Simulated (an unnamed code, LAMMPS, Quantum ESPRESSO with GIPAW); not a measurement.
# Melt-quench, DFT and GIPAW on a model titanosilicate glass, part 2 of 3

LAMMPS, the unnamed code and Quantum ESPRESSO with GIPAW; PBE.

So far: Making the glass; DFT relaxation.

### Step 3. Electric field gradients

Nuclei with spin above ½ feel the field gradient, which sets the width and offset of their lines. It is a ground-state property, so one SCF run gives it.

This step: DFT, PBE, plane waves, PAW, scalar-relativistic, field gradients; PAW set soft_1, on the relaxed atoms.

File input.yaml:

```yaml
crystal:
  lattice:
    - [9.59829638, -0.2619309, -0.05903253]
    - [-0.2619309, 8.54601211, 0.31391068]
    - [-0.05903253, 0.31391068, 8.86013191]
  atoms:
    - { symbol: Ti, position: [0.86468969, 0.06300286, 0.59479385] }
    - { symbol: Ti, position: [0.34297557, 0.57235579, 0.5800605] }
[... 38 atom lines left out ...]
    - { symbol: O, position: [0.78349045, 0.05267899, 0.42583679] }
    - { symbol: O, position: [0.70954228, 0.49222128, 0.20480021] }
    - { symbol: O, position: [0.71510523, 0.67467825, 0.52085946] }
    - { symbol: O, position: [0.77893244, 0.52005631, 0.78733772] }
    - { symbol: O, position: [0.07599989, 0.92868928, 0.07386006] }
    - { symbol: O, position: [0.33376475, 0.40929875, 0.16343038] }
  symmetry: { detect: false }
kpoints:
  mp_grid: { grid: [2, 2, 2] }
scf:
  occupations: { method: fixed }
hamiltonian:
  xc: pbe
  pseudopotentials: { kind: paw, frozen_core: stored, paw: { folder: soft_1 } }
output:
  forces: true
  stress: true
  efg: { quadrupole_moments_barn: { Ti: 0.302, Ba: 0.236, O: -0.02558 } }
  write_density: true
  write_potential: true
  elf: true
  volumetric_format: npy
```

The run is started by

```sh
$ dft run input.yaml --threads 4 --pin off --max-ram 14336MiB --backend cpu --events-out ev --progress --plain --runs-dir out
```

The log of the run:

```text
[... set-up, SCF cycles and energies left out ...]
--- PAW observables at the nuclei: V_zz in 10²¹ V/m², potentials from the cell's mean, atoms counted from 1 ---
  atom   1  Ti V_zz =    -5.350089   η = 0.7395   by run symmetry: not_imposed   C_q = -39.0681 MHz
            electrostatic potential = -2524.086363 V   contact ρ = none
  atom   2  Ti V_zz =   -11.507957   η = 0.6042   by run symmetry: not_imposed   C_q = -84.0349 MHz
            electrostatic potential = -2523.544058 V   contact ρ = none
  atom   3  Si V_zz =    -3.977666   η = 0.7277   by run symmetry: not_imposed
            electrostatic potential = -1356.796545 V   contact ρ = none
  atom   4  Si V_zz =    -2.344941   η = 0.3641   by run symmetry: not_imposed
            electrostatic potential = -1355.992016 V   contact ρ = none
  atom   5  Si V_zz =    -3.394344   η = 0.4133   by run symmetry: not_imposed
            electrostatic potential = -1356.470228 V   contact ρ = none
  atom   6  Si V_zz =    -2.409077   η = 0.3531   by run symmetry: not_imposed
            electrostatic potential = -1356.854547 V   contact ρ = none
  atom   7  Si V_zz =    -3.920803   η = 0.4684   by run symmetry: not_imposed
            electrostatic potential = -1356.584213 V   contact ρ = none
  atom   8  Si V_zz =    +1.190022   η = 0.5196   by run symmetry: not_imposed
            electrostatic potential = -1356.048758 V   contact ρ = none
  atom   9  Si V_zz =    -4.539707   η = 0.7666   by run symmetry: not_imposed
            electrostatic potential = -1357.351915 V   contact ρ = none
  atom  10  Si V_zz =    -2.074244   η = 0.8671   by run symmetry: not_imposed
            electrostatic potential = -1355.856248 V   contact ρ = none
  atom  11  Si V_zz =    +2.088574   η = 0.2398   by run symmetry: not_imposed
            electrostatic potential = -1356.033853 V   contact ρ = none
  atom  12  Si V_zz =    -3.638387   η = 0.9839   by run symmetry: not_imposed
            electrostatic potential = -1357.338747 V   contact ρ = none
  atom  13  Ba V_zz =    -6.375397   η = 0.7024   by run symmetry: not_imposed   C_q = -36.3809 MHz
            electrostatic potential = -9620.974822 V   contact ρ = none
  atom  14  Ba V_zz =    +8.445190   η = 0.6112   by run symmetry: not_imposed   C_q = +48.1921 MHz
            electrostatic potential = -9621.711875 V   contact ρ = none
  atom  15  Ba V_zz =   +16.502362   η = 0.3464   by run symmetry: not_imposed   C_q = +94.1700 MHz
            electrostatic potential = -9621.514202 V   contact ρ = none
  atom  16  Ba V_zz =   -17.849664   η = 0.7649   by run symmetry: not_imposed   C_q = -101.8583 MHz
            electrostatic potential = -9621.053869 V   contact ρ = none
  atom  17  Ba V_zz =   +21.716295   η = 0.9736   by run symmetry: not_imposed   C_q = +123.9231 MHz
            electrostatic potential = -9621.316617 V   contact ρ = none
  atom  18  O  V_zz =    +4.878308   η = 0.2175   by run symmetry: not_imposed   C_q = -3.0173 MHz
            electrostatic potential = -622.098343 V   contact ρ = none
  atom  19  O  V_zz =    +9.349053   η = 0.2613   by run symmetry: not_imposed   C_q = -5.7826 MHz
            electrostatic potential = -620.679302 V   contact ρ = none
  atom  20  O  V_zz =    +5.874916   η = 0.5376   by run symmetry: not_imposed   C_q = -3.6338 MHz
            electrostatic potential = -620.797119 V   contact ρ = none
  atom  21  O  V_zz =    +9.267805   η = 0.4306   by run symmetry: not_imposed   C_q = -5.7323 MHz
            electrostatic potential = -620.573186 V   contact ρ = none
  atom  22  O  V_zz =    +4.828414   η = 0.5985   by run symmetry: not_imposed   C_q = -2.9865 MHz
            electrostatic potential = -622.166352 V   contact ρ = none
  atom  23  O  V_zz =    +6.709273   η = 0.5812   by run symmetry: not_imposed   C_q = -4.1498 MHz
            electrostatic potential = -620.910890 V   contact ρ = none
  atom  24  O  V_zz =    +7.648934   η = 0.1348   by run symmetry: not_imposed   C_q = -4.7310 MHz
            electrostatic potential = -620.606114 V   contact ρ = none
  atom  25  O  V_zz =    +1.827900   η = 0.9654   by run symmetry: not_imposed   C_q = -1.1306 MHz
[...]
atom  26  O  V_zz =    -4.271940   η = 0.9765   by run symmetry: not_imposed   C_q = +2.6423 MHz
[...]
atom  27  O  V_zz =    +8.309645   η = 0.5754   by run symmetry: not_imposed   C_q = -5.1397 MHz
[...]
atom  28  O  V_zz =    +5.771826   η = 0.6400   by run symmetry: not_imposed   C_q = -3.5700 MHz
[...]
atom  29  O  V_zz =    +9.595844   η = 0.0111   by run symmetry: not_imposed   C_q = -5.9352 MHz
[...]
atom  30  O  V_zz =    -6.889754   η = 0.9896   by run symmetry: not_imposed   C_q = +4.2615 MHz
[...]
atom  31  O  V_zz =    +7.650084   η = 0.9016   by run symmetry: not_imposed   C_q = -4.7317 MHz
[...]
atom  32  O  V_zz =    +9.833051   η = 0.2255   by run symmetry: not_imposed   C_q = -6.0820 MHz
[...]
atom  33  O  V_zz =    +4.450244   η = 0.2649   by run symmetry: not_imposed   C_q = -2.7526 MHz
[...]
atom  34  O  V_zz =    +8.722665   η = 0.3828   by run symmetry: not_imposed   C_q = -5.3952 MHz
[...]
atom  35  O  V_zz =    +9.865804   η = 0.1616   by run symmetry: not_imposed   C_q = -6.1022 MHz
[...]
atom  36  O  V_zz =   +10.348720   η = 0.0784   by run symmetry: not_imposed   C_q = -6.4009 MHz
[...]
atom  37  O  V_zz =    -4.774736   η = 0.9902   by run symmetry: not_imposed   C_q = +2.9533 MHz
[...]
atom  38  O  V_zz =    +6.745155   η = 0.5535   by run symmetry: not_imposed   C_q = -4.1720 MHz
[...]
atom  39  O  V_zz =    +9.349939   η = 0.4439   by run symmetry: not_imposed   C_q = -5.7831 MHz
            electrostatic potential = -620.099727 V   contact ρ = none
  atom  40  O  V_zz =    +5.051273   η = 0.2335   by run symmetry: not_imposed   C_q = -3.1243 MHz
            electrostatic potential = -622.079171 V   contact ρ = none
  atom  41  O  V_zz =    +1.762968   η = 0.5533   by run symmetry: not_imposed   C_q = -1.0904 MHz
            electrostatic potential = -621.561655 V   contact ρ = none
  atom  42  O  V_zz =    +3.990023   η = 0.1928   by run symmetry: not_imposed   C_q = -2.4679 MHz
            electrostatic potential = -622.027825 V   contact ρ = none
  atom  43  O  V_zz =    +4.506013   η = 0.0427   by run symmetry: not_imposed   C_q = -2.7871 MHz
            electrostatic potential = -622.511779 V   contact ρ = none
  atom  44  O  V_zz =    +4.777335   η = 0.2321   by run symmetry: not_imposed   C_q = -2.9549 MHz
            electrostatic potential = -622.268755 V   contact ρ = none
  atom  45  O  V_zz =    +9.247254   η = 0.3871   by run symmetry: not_imposed   C_q = -5.7196 MHz
            electrostatic potential = -620.663178 V   contact ρ = none
  atom  46  O  V_zz =    +8.752182   η = 0.3207   by run symmetry: not_imposed   C_q = -5.4134 MHz
            electrostatic potential = -620.342963 V   contact ρ = none
--- Band table (eV; the first three rows and the last of 8) ---
[...]
```

It took 40 s on 4 threads of Arm Neoverse V2, shared host; peak memory 3.2 GiB; 2.6 min of CPU time.

The largest coupling is 123.9 MHz, on Ba17 (Ba[8]).

ELF in the bc plane at fractional x = 0.060, with atoms of Si and Ba and O within 0.2 Å of it. It is the smooth field of the valence electrons, not physical close to the nuclei.

Ten even steps from '_' (0.00) to '@' (0.87), each cell a mean:
```
--....::::..__..==##%%%%##--__________..==####**
__..::==++::__==%%@@@@@@@@%%--__________..----::
__::==****--..**@@**::==@@@@**..________________
__::==****--..**@@==____##@@##..________________
__..::====..__++@@##::==%%@@==__________________
______....____::##@@@@@@@@**....::::..______....
--..____________::**%%%%**::..==**++--____::++++
%%++..____::::..____....____==##%%##==..::++%%@@
@@%%--__..++**==..________..++%%%%%%**::==%%@@@@
%%@@==__::**##++::....::____--**%%%%++::++@@%%**
@@@@==__..++##**--::----::__..==**++--::==%%@@##
@@##--____--++==::::====::____..::::..::::**%%%%
**--______..::::::..::::..______..--==++--::==++
..____..::==--::::::::::..______::**%%@@%%==....
______--++****==..--**++--..____==##@@@@@@##--__
____..++######==::==####**::____==%%%%%%@@%%++..
____..==**##++::..--**##++::____--##@@@@@@##==..
______..====--..__..--==::______..==##%%##==..__
..________..________....______......::--::::....
++::__________________________..::..--::==**##**
%%==..______________________..::--::..==%%@@@@@@
@@**..__________....________..::--::..++@@%%**%%
@@++..______________________..::::::..++%%%%**%%
##--______________..::::..____......__--##@@@@@@
```
Columns run along b (8.6 Å), rows up along c (8.9 Å). Atoms in or near the plane, at fractional coordinates: Si at (0.80, 0.53), Si at (0.77, 0.18), Si at (0.35, 0.45), Ba at (0.44, 0.84), O at (0.97, 0.59), O at (0.93, 0.07).

Electrostatic potential energy in the bc plane at fractional x = 0.060, with atoms of Si and Ba and O within 0.2 Å of it. With pseudopotentials it is smooth inside the atoms' cores, unlike the true potential.

Ten even steps from '_' (-33 eV) to '@' (11 eV), each cell a mean:
```
@@@@@@@@@@@@@@%%##**++**##%%@@@@@@@@@@@@@@@@@@@@
@@@@@@@@@@@@@@##++..__..==##%%@@@@@@@@@@@@@@@@@@
@@@@@@@@@@@@%%**::________++%%%%@@@@@@@@@@@@@@@@
@@@@@@@@@@@@%%**..________--##%%@@@@@@@@@@@@@@@@
@@@@@@@@@@@@%%##--________==##@@@@@@@@@@@@@@@@@@
@@@@@@@@@@@@@@%%**::....--**%%@@@@@@@@@@@@@@@@@@
@@@@@@@@@@@@@@@@%%##****##%%@@@@@@@@@@@@@@@@@@@@
@@@@@@@@@@@@@@@@@@%%%%%%%%@@@@@@@@@@@@%%@@@@@@%%
==%%@@@@@@@@@@@@@@@@@@@@@@@@@@%%######**####==..
__**@@@@@@@@%%%%%%%%@@@@@@@@@@@@##++::..--==____
..##@@@@@@%%##**++**%%%%@@@@@@@@##--..--..--::__
##@@@@@@@@%%++::....++%%@@@@@@@@##--..==..--**++
@@@@@@@@@@##--..==::::##%%@@@@@@%%++......++%%@@
@@@@@@@@@@##--..++::..**%%@@@@@@@@%%**==++##%%@@
@@@@@@@@@@%%**::__..==##@@@@@@@@@@%%==..==%%@@@@
@@@@@@@@@@@@%%##++**##%%@@@@@@@@@@%%::__::%%@@@@
@@@@@@@@@@@@@@@@%%%%%%@@@@@@@@@@%%##++::++%%@@@@
@@@@@@@@@@@@@@@@@@@@@@@@@@@@@@%%**--::--**%%@@@@
@@@@@@@@@@@@@@@@@@@@@@@@@@@@@@##--__::..--##@@@@
@@@@@@@@@@@@@@@@@@@@@@@@@@@@@@##--..**--..**%%@@
@@@@@@@@@@@@@@@@@@@@@@@@@@@@@@%%++......::----++
##@@@@@@@@@@@@@@@@@@@@@@@@@@@@@@##++----==____..
**@@@@@@@@@@@@@@@@@@@@@@@@@@@@@@%%%%##%%**..____
%%@@@@@@@@@@@@@@@@%%%%%%%%@@@@@@@@@@@@@@@@**--++
```
Columns run along b (8.6 Å; values clipped at the 3rd and 97th percentile), rows up along c (8.9 Å). Atoms in or near the plane, at fractional coordinates: Si at (0.80, 0.53), Si at (0.77, 0.18), Si at (0.35, 0.45), Ba at (0.44, 0.84), O at (0.97, 0.59), O at (0.93, 0.07).

### Step 4. The SCF step for GIPAW

gipaw.x reads the ground state of pw.x, so the SCF is repeated there with files that carry the core reconstruction and a tight threshold. One k-point at (¼, ¼, ¼) stands for the zone, which converges faster than Γ at the same cost.

A patched development version of Quantum ESPRESSO. The PAW files were made with ld1.x from the pslibrary 1.0.0 recipes, with GIPAW reconstruction switched on.

File scf.in:

```
&control
  calculation = 'scf'
  prefix = 'x'
  outdir = './tmp/'
  pseudo_dir = './'
/
&system
  ibrav = 0
  nat = 46
  ntyp = 4
  ecutwfc = 55
  ecutrho = 580
  nbnd = 144
  nosym = .true.
/
&electrons
  conv_thr = 1.0d-09
  mixing_beta = 0.7
  electron_maxstep = 100
/
ATOMIC_SPECIES
  Ti 47.867 Ti.pbe-spn-kjpaw_psl.1.0.0-gipaw.UPF
  Si 28.085 Si.pbe-n-kjpaw_psl.1.0.0-gipaw.UPF
  Ba 137.327 Ba.pbe-spn-kjpaw_psl.1.0.0-gipaw.UPF
  O 15.999 O.pbe-n-kjpaw_psl.1.0.0-gipaw.UPF
CELL_PARAMETERS angstrom
  9.59829638 -0.26193090 -0.05903253
  -0.26193090 8.54601211 0.31391068
  -0.05903253 0.31391068 8.86013191
ATOMIC_POSITIONS crystal
  Ti 0.86468969 0.06300286 0.59479385
  Ti 0.34297557 0.57235579 0.58006050
  Si 0.67749268 0.94754055 0.83039519
  Si 0.39942160 0.76122834 0.89504825
  Si 0.30981420 0.23758081 0.26388281
  Si 0.07544435 0.80107165 0.52546355
  Si 0.20812752 0.03643494 0.99865538
  Si 0.06234809 0.76550503 0.17958128
  Si 0.80759885 0.67165408 0.67228147
  Si 0.35487113 0.59427668 0.20321313
  Si 0.06281187 0.35043259 0.44691179
  Si 0.87366561 0.47785712 0.17328177
  Ba 0.64317156 0.31780539 0.96034358
  Ba 0.65399412 0.37133358 0.47850689
  Ba 0.05995885 0.43731373 0.84456662
  Ba 0.30706341 0.08776649 0.62986870
  Ba 0.68978688 0.81513330 0.25912858
  O 0.43195876 0.20210375 0.38251000
  O 0.30105896 0.10567701 0.13876221
  O -0.03916597 0.26632593 0.58012762
  O 1.01579736 0.79911382 0.34907034
  O 0.68256588 0.98797221 0.00254847
  O 0.42349697 0.61225798 0.36980546
  O 0.93659461 0.65739928 0.10568051
  O 0.44398409 0.42013776 0.64711423
  O 0.70031270 0.11251747 0.71999378
  O 0.97943733 0.67052069 0.63150196
  O 0.24177230 0.78580531 0.53840841
  O 0.96094754 0.45042041 0.33548807
  O 0.32019417 0.62931670 0.79870741
  O 0.80244798 0.85028341 0.75051155
  O 0.15661485 0.23358455 0.35409646
  O 0.89972888 0.34698234 0.05896479
  O 0.53095736 0.84197543 0.79285279
  O 0.30533725 0.91154507 0.91806952
  O 0.20326921 0.66928076 0.18039615
  O 1.03968905 0.97035736 0.58500701
  O 0.17824744 0.45743020 0.53914823
  O 0.45178422 0.68700782 0.06535993
  O 0.17353307 0.16797695 0.86954813
  O 0.78349045 0.05267899 0.42583679
  O 0.70954228 0.49222128 0.20480021
  O 0.71510523 0.67467825 0.52085946
  O 0.77893244 0.52005631 0.78733772
  O 0.07599989 0.92868928 0.07386006
  O 0.33376475 0.40929875 0.16343038
K_POINTS crystal
  1
  0.25 0.25 0.25 1
```

The run is started by

```sh
$ mpirun -np 4 pw.x -in scf.in > scf.out
```

The log of the run:

```text
[...]
as large as its charge; the limit is 4.5
     Functions over the limit replaced by smooth ones with the moment of the charge, as mend_augmentation asks: 4
     This moves results (see INPUT_PW). Waves and levels in the save fit builds from 8.0dev_s219 on

     bravais-lattice index     =            0
     lattice parameter (alat)  =      18.1452  a.u.
     unit-cell volume          =    4893.8764 (a.u.)^3
     number of atoms/cell      =           46
     number of atomic types    =            4
     number of electrons       =       288.00
     number of Kohn-Sham states=          144
     kinetic-energy cutoff     =      55.0000  Ry
     charge density cutoff     =     580.0000  Ry
     scf convergence threshold =      1.0E-09
     mixing beta               =       0.7000
     number of iterations used =            8  plain     mixing
     Exchange-correlation= SLA-PW-PBX-PBC
                           (   1   4   3   4   0   0   0)
[...]
Ti               12.00    47.86700     Ti( 1.00)
     Si                4.00    28.08500     Si( 1.00)
     Ba               10.00   137.32700     Ba( 1.00)
     O                 6.00    15.99900     O ( 1.00)

     No symmetry found
[...]
number of k points=     1
[...]
Dense  grid:  1154365 G-vectors     FFT dimensions: ( 144, 125, 135)

     Smooth grid:   269663 G-vectors     FFT dimensions: (  90,  80,  80)

     Initial potential from superposition of free atoms

     starting charge     287.9065, renormalised to     288.0000
     Starting wfcs are  201 randomized atomic wfcs

     Self-consistent Calculation

     iteration #  1     ecut=    55.00 Ry     beta= 0.70
     Davidson diagonalization with overlap
     ethr =  1.00E-02,  avg # of iterations =  2.0

     total energy              =   -4217.31781885 Ry
     estimated scf accuracy    <      17.53418905 Ry

     iteration #  2     ecut=    55.00 Ry     beta= 0.70
     Davidson diagonalization with overlap
     ethr =  6.09E-03,  avg # of iterations = 11.0

     total energy              =   -4222.29425929 Ry
     estimated scf accuracy    <      38.49561885 Ry

     iteration #  3     ecut=    55.00 Ry     beta= 0.70
     Davidson diagonalization with overlap
     ethr =  6.09E-03,  avg # of iterations =  9.0

     total energy              =   -4228.10656381 Ry
     estimated scf accuracy    <       4.62606386 Ry

     iteration #  4     ecut=    55.00 Ry     beta= 0.70
     Davidson diagonalization with overlap
     ethr =  1.61E-03,  avg # of iterations =  2.0

     total energy              =   -4228.08777089 Ry
     estimated scf accuracy    <       1.38142220 Ry

     iteration #  5     ecut=    55.00 Ry     beta= 0.70
     Davidson diagonalization with overlap
     ethr =  4.80E-04,  avg # of iterations = 14.0

     total energy              =   -4229.00844722 Ry
     estimated scf accuracy    <       4.49411045 Ry

     iteration #  6     ecut=    55.00 Ry     beta= 0.70
     Davidson diagonalization with overlap
     ethr =  4.80E-04,  avg # of iterations =  9.0

     total energy              =   -4229.20321502 Ry
     estimated scf accuracy    <       0.43568795 Ry

[...]
total energy              =   -4229.28597548 Ry
[...]
iteration # 43     ecut=    55.00 Ry     beta= 0.70
     Davidson diagonalization with overlap
     ethr =  7.03E-12,  avg # of iterations =  2.0

     total energy              =   -4229.28597548 Ry
     estimated scf accuracy    <       0.00000003 Ry

     iteration # 44     ecut=    55.00 Ry     beta= 0.70
     Davidson diagonalization with overlap
     ethr =  7.03E-12,  avg # of iterations =  2.0

     total energy              =   -4229.28597548 Ry
     estimated scf accuracy    <       0.00000003 Ry

     iteration # 45     ecut=    55.00 Ry     beta= 0.70
     Davidson diagonalization with overlap
     ethr =  7.03E-12,  avg # of iterations =  7.0

     End of self-consistent calculation
     [one-electron energies left out]

!    total energy              =   -4229.28597548 Ry
     total all-electron energy =    -94942.615068 Ry
     estimated scf accuracy    <          8.8E-10 Ry

     The total energy is the sum of the following terms:
     one-electron contribution =    -808.65312931 Ry
     hartree contribution      =     561.86131376 Ry
     xc contribution           =    -420.77312614 Ry
     ewald contribution        =    -922.83910383 Ry
     one-center paw contrib.   =   -2638.88192997 Ry

     convergence has been achieved in  45 iterations
[...]
JOB DONE.
```

(Continued in part 3 of 3.)

[Banner, clock, file and message-heading lines were taken out of the pw.x and gipaw.x logs.]

[Logs are printed without paths, hosts, clocks, repeated set-up lines and the standing remarks that a program may print on its own settings, such as how far it seeks lower states.]

[Hosts, paths, dates, database ids (printed as entryN), source tags and the programs' standing remarks are cut or masked in the printed files.]

[Where a shifted k mesh is named, it is that of the shielding runs; field gradients and relaxations by the unnamed code can have run on the unshifted mesh.]

[This study's Quantum ESPRESSO runs used a patched development version (8.0dev).]
